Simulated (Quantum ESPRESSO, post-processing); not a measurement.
# CsCl (caesium chloride type): gap and tunnelling decay against the lattice constant, part 4 of 4

Aim: the equilibrium lattice constant of CsCl (caesium chloride type), and how gap and tunnelling decay along [001] change around it.

Quantum ESPRESSO 7.5; plane-wave DFT, PBE, GBRV ultrasoft pseudopotentials.

So far. Step 6 (SCF with pw.x, a = 4.14 Å): The run needed 7 iterations to bring the estimated error under 1e-09 Ry.

The structure was built from a prototype and need not be the compound's stable phase.

## Step 10: Ground state, a = 4.389 Å

File a4.scf.in:

```
&control
  prefix = 'a4.scf'
  outdir = './out'
  pseudo_dir = './pseudo'
  calculation = 'scf'
  tprnfor = .true.
/
&system
  ibrav = 0
  nat = 2
  ntyp = 2
  ecutwfc = 40
  ecutrho = 200
  occupations = 'fixed'
  nbnd = 12
/
&electrons
  conv_thr = 1e-09
  mixing_beta = 0.6
  electron_maxstep = 120
/
ATOMIC_SPECIES
  Cs  132.9055  cs_pbe_v1.uspp.F.UPF
  Cl  35.4500  cl_pbe_v1.4.uspp.F.UPF
CELL_PARAMETERS angstrom
  4.38900000000000 0.00000000000000 0.00000000000000
  0.00000000000000 4.38900000000000 0.00000000000000
  0.00000000000000 0.00000000000000 4.38900000000000
ATOMIC_POSITIONS crystal
  Cs  0.000000000000 0.000000000000 0.000000000000
  Cl  0.500000000000 0.500000000000 0.500000000000
K_POINTS automatic
  6 6 6 0 0 0
```

Started as:

```sh
$ OMP_NUM_THREADS=1 mpirun -n 2 pw.x -nk 2 -in a4.scf.in > a4.scf.out
```

The log of the run:

```text
[banner, memory and clock lines left out]
Program PWSCF v.7.5 starts
[...]
Message from routine setup:
[...]
number of electrons       =        16.00
     number of Kohn-Sham states=           12
     kinetic-energy cutoff     =      40.0000  Ry
     charge density cutoff     =     200.0000  Ry
[...]
number of k points=    20
[...]
Dense  grid:    27201 G-vectors     FFT dimensions: (  40,  40,  40)
[...]
negative rho (up, down):  1.589E-02 0.000E+00
     Starting wfcs are   17 randomized atomic wfcs
[...]
negative rho (up, down):  1.628E-02 0.000E+00
[...]
estimated scf accuracy    <       0.09520529 Ry
[...]
negative rho (up, down):  1.562E-02 0.000E+00
[...]
estimated scf accuracy    <       0.01715903 Ry
[...]
negative rho (up, down):  1.530E-02 0.000E+00
[...]
estimated scf accuracy    <       0.00080524 Ry
[...]
negative rho (up, down):  1.534E-02 0.000E+00
[...]
estimated scf accuracy    <       0.00000603 Ry
[...]
negative rho (up, down):  1.535E-02 0.000E+00
[...]
estimated scf accuracy    <       0.00000061 Ry
[...]
negative rho (up, down):  1.535E-02 0.000E+00
[...]
estimated scf accuracy    <          5.3E-09 Ry
[...]
negative rho (up, down):  1.535E-02 0.000E+00
[...]
highest occupied, lowest unoccupied level (ev):     1.6317    6.1306
!    total energy              =     -96.63773386 Ry
     estimated scf accuracy    <          3.8E-10 Ry
[...]
one-electron contribution =     -12.14727665 Ry
     hartree contribution      =      11.89612574 Ry
     xc contribution           =     -39.73211541 Ry
     ewald contribution        =     -56.65446754 Ry
     convergence has been achieved in   7 iterations
     negative rho (up, down):  1.535E-02 0.000E+00
[...]
Total force =     0.000000     Total SCF correction =     0.000000
[...]
```

The job ended after 5.8 s (2 MPI ranks of Intel Xeon Platinum 8488C (Sapphire Rapids), shared host; peak memory 0.21 GiB; 11 s of CPU time).

This step gave:

* free energy: -1314.8234 eV
* valence top, on the run's zero: 1.632 eV
* conduction bottom, on the run's zero: 6.131 eV
* gap by band count: 4.499 eV

## Step 11: Complex band structure, a = 4.389 Å

File a4.cbs.in:

```
&inputcond
  outdir = './out'
  prefixl = 'a4.scf'
  band_file = 'a4.cbs'
  ikind = 0
  ewind = 4.0
  epsproj = 1e-05
  nz1 = 7
  energy0 = 7.02
  denergy = -0.27
/
3
  0.00000000 0.00000000 1.00000000
  0.50000000 0.00000000 1.00000000
  0.50000000 0.50000000 1.00000000
31
```

Started as:

```sh
$ OMP_NUM_THREADS=1 mpirun -n 2 pwcond.x -in a4.cbs.in > a4.cbs.out
```

The log of the run:

```text
[banner, memory and clock lines left out]
Program PWCOND v.7.5 starts
[citation notice left out]

[...]
./out/a4.scf.save/

[...]
negative rho (up, down):  1.535E-02 0.000E+00
     Reading collected, re-writing distributed wavefunctions

===== INPUT FILE containing the left lead =====

     GEOMETRY:

     lattice parameter (alat)  =       8.2940  a.u.
     the volume                =     570.5495 (a.u.)^3
     the cross section         =      68.7906 (a.u.)^2
     l of the unit cell        =       1.0000 (alat)
[...]
0.2904225   0.0000000   6.7500000
 Left moving states:
   k1(2pi/a)   k2(2pi/a)   E-Ef (eV)
  -0.2904225   0.0000000   6.7500000
[... further energies and points left out ...]
---  E-Ef =   -0.8100000  k =    0.5000000   0.5000000
---  ie =         30  ik =          3
 Nchannels of the left tip =            0
 Right moving states:
   k1(2pi/a)   k2(2pi/a)   E-Ef (eV)
 Left moving states:
   k1(2pi/a)   k2(2pi/a)   E-Ef (eV)

---  E-Ef =   -1.0800000  k =    0.5000000   0.5000000
---  ie =         31  ik =          3
 Nchannels of the left tip =            0
 Right moving states:
   k1(2pi/a)   k2(2pi/a)   E-Ef (eV)
 Left moving states:
   k1(2pi/a)   k2(2pi/a)   E-Ef (eV)

[...]
```

Elapsed: 66 s, on 2 MPI ranks; peak memory 0.15 GiB; 2.2 min of CPU time.

Read from the output:

- peak of the smallest κ at the zone centre: 0.377 Å⁻¹
- energy of the peak at the zone centre: 1.89 eV
- peak of the smallest κ at (1/2, 0): 0.599 Å⁻¹
- peak of the smallest κ at (1/2, 1/2): 0.441 Å⁻¹

K across = (0, 0) in the cell's reciprocal vectors; values within 0.0025 1/Å of each other count once, columns are sorted by size at each energy, a dash where no further value was kept. Table of Im kz of the slowest decaying states by energy, zero at the highest filled level of the SCF mesh:

```tsv
energy (eV)	decay 1 (Å⁻¹)	decay 2 (Å⁻¹)	decay 3 (Å⁻¹)
-1.08	0.26	0.64	0.767
-0.81	0.634	0.709	1.33
-0.54	0.622	0.627	1.29
-0.27	0.447	0.62	1.24
0.00	0.049	0.144	0.612
0.27	0.218	0.603	0.618
0.54	0.284	0.593	0.835
0.81	0.323	0.582	0.953
1.08	0.349	0.571	0.968
1.35	0.365	0.558	0.977
1.62	0.374	0.545	0.98
1.89	0.377	0.532	0.98
2.16	0.375	0.517	0.977
2.43	0.368	0.501	0.972
2.70	0.356	0.484	0.931
2.97	0.339	0.466	0.887
3.24	0.317	0.447	0.841
3.51	0.289	0.425	0.792
3.78	0.253	0.4	0.739
4.05	0.204	0.372	0.682
4.32	0.132	0.34	0.618
4.59	0.302	0.545	0.876
4.86	0.255	0.458	0.859
5.13	0.192	0.345	0.84
5.40	0.085	0.154	0.82
5.67	0.798	1.11	1.13
5.94	0.775	1.08	1.09
6.21	0.75	1.05	1.05
6.48	0.177	0.723	1.01
6.75	0.05	0.235	0.694
7.02	0.14	0.261	0.663
```

## Step 12: The series side by side

Energy, gap and decay by lattice constant:

```tsv
a (Å)	energy over the lowest (eV a cell)	gap on the mesh (eV)	slowest κ at mid-gap (1/Å)	at k across	peak of κ at the zone centre (1/Å)
3.892	0.217	5.15	0.378	the zone centre	0.379
4.016	0.064	5.32	0.377	the zone centre	0.378
4.140	0.001	5.22	0.373	the zone centre	0.376
4.264	0.000	4.84	0.373	the zone centre	0.376
4.389	0.044	4.50	0.373	the zone centre	0.377
```

## Step 13: Worked from the printed numbers

Through 10 Å of barrier T ∝ exp(−2κd) is exp(−20 × 0.378) = 0.00052 at a = 3.892 Å and exp(−20 × 0.373) = 0.00058 at 4.389 Å, interfaces aside.

## Step 14: Summary of results

```json
{
  "lattice constant of least energy": "4.202 Å",
  "at a = 3.892 Å: gap, slowest decay at mid-gap": "5.15 eV, 0.378 1/Å",
  "at a = 4.016 Å: gap, slowest decay at mid-gap": "5.32 eV, 0.377 1/Å",
  "at a = 4.140 Å: gap, slowest decay at mid-gap": "5.22 eV, 0.373 1/Å",
  "at a = 4.264 Å: gap, slowest decay at mid-gap": "4.84 eV, 0.373 1/Å",
  "at a = 4.389 Å: gap, slowest decay at mid-gap": "4.50 eV, 0.373 1/Å"
}
```

In words: At a = 4.140 Å, the point nearest the energy minimum, the gap is 5.22 eV and the slowest state decays with κ = 0.373 1/Å at mid-gap (PBE, GBRV ultrasoft). A third-order Birch-Murnaghan fit puts the least energy at a = 4.202 Å. As the lattice grows from 3.89 to 4.39 Å the gap changes direction (5.15 to 4.50 eV) and the slowest decay at mid-gap falls (0.378 to 0.373 1/Å). Of the three points across the current, the slowest decay belongs to the zone centre throughout. In a two-band model κ at mid-gap is 0.5123 √(m* E_g/4) with m* in electron masses; the values here ask for m* of 0.41 to 0.47, while κ/E_g runs from 0.071 to 0.083 1/(Å eV). κ at mid-gap is interpolated between grid points. Where the gap is indirect this mass is a fitting number, not a band mass. The structure type is imposed. Only three points across the current were solved, and the gap is that of the SCF mesh. A semilocal gap is too small, and so are decay constants deep inside it. Spin-orbit coupling is left out; depending on the atoms that carry the levels of interest, it can split and shift them by tens to hundreds of meV.

[Logs are printed without paths, hosts, clocks, repeated set-up lines and the standing remarks that a program may print on its own settings, such as how far it seeks lower states.]

[Hosts, paths, dates, database ids (printed as entryN), source tags and the programs' standing remarks are cut or masked in the printed files.]

[Maps of the electrostatic potential energy from the unnamed code leave out the sawtooth potential of an applied field or a dipole correction, so their vacuum need not be flat; planar profiles and work functions include it.]
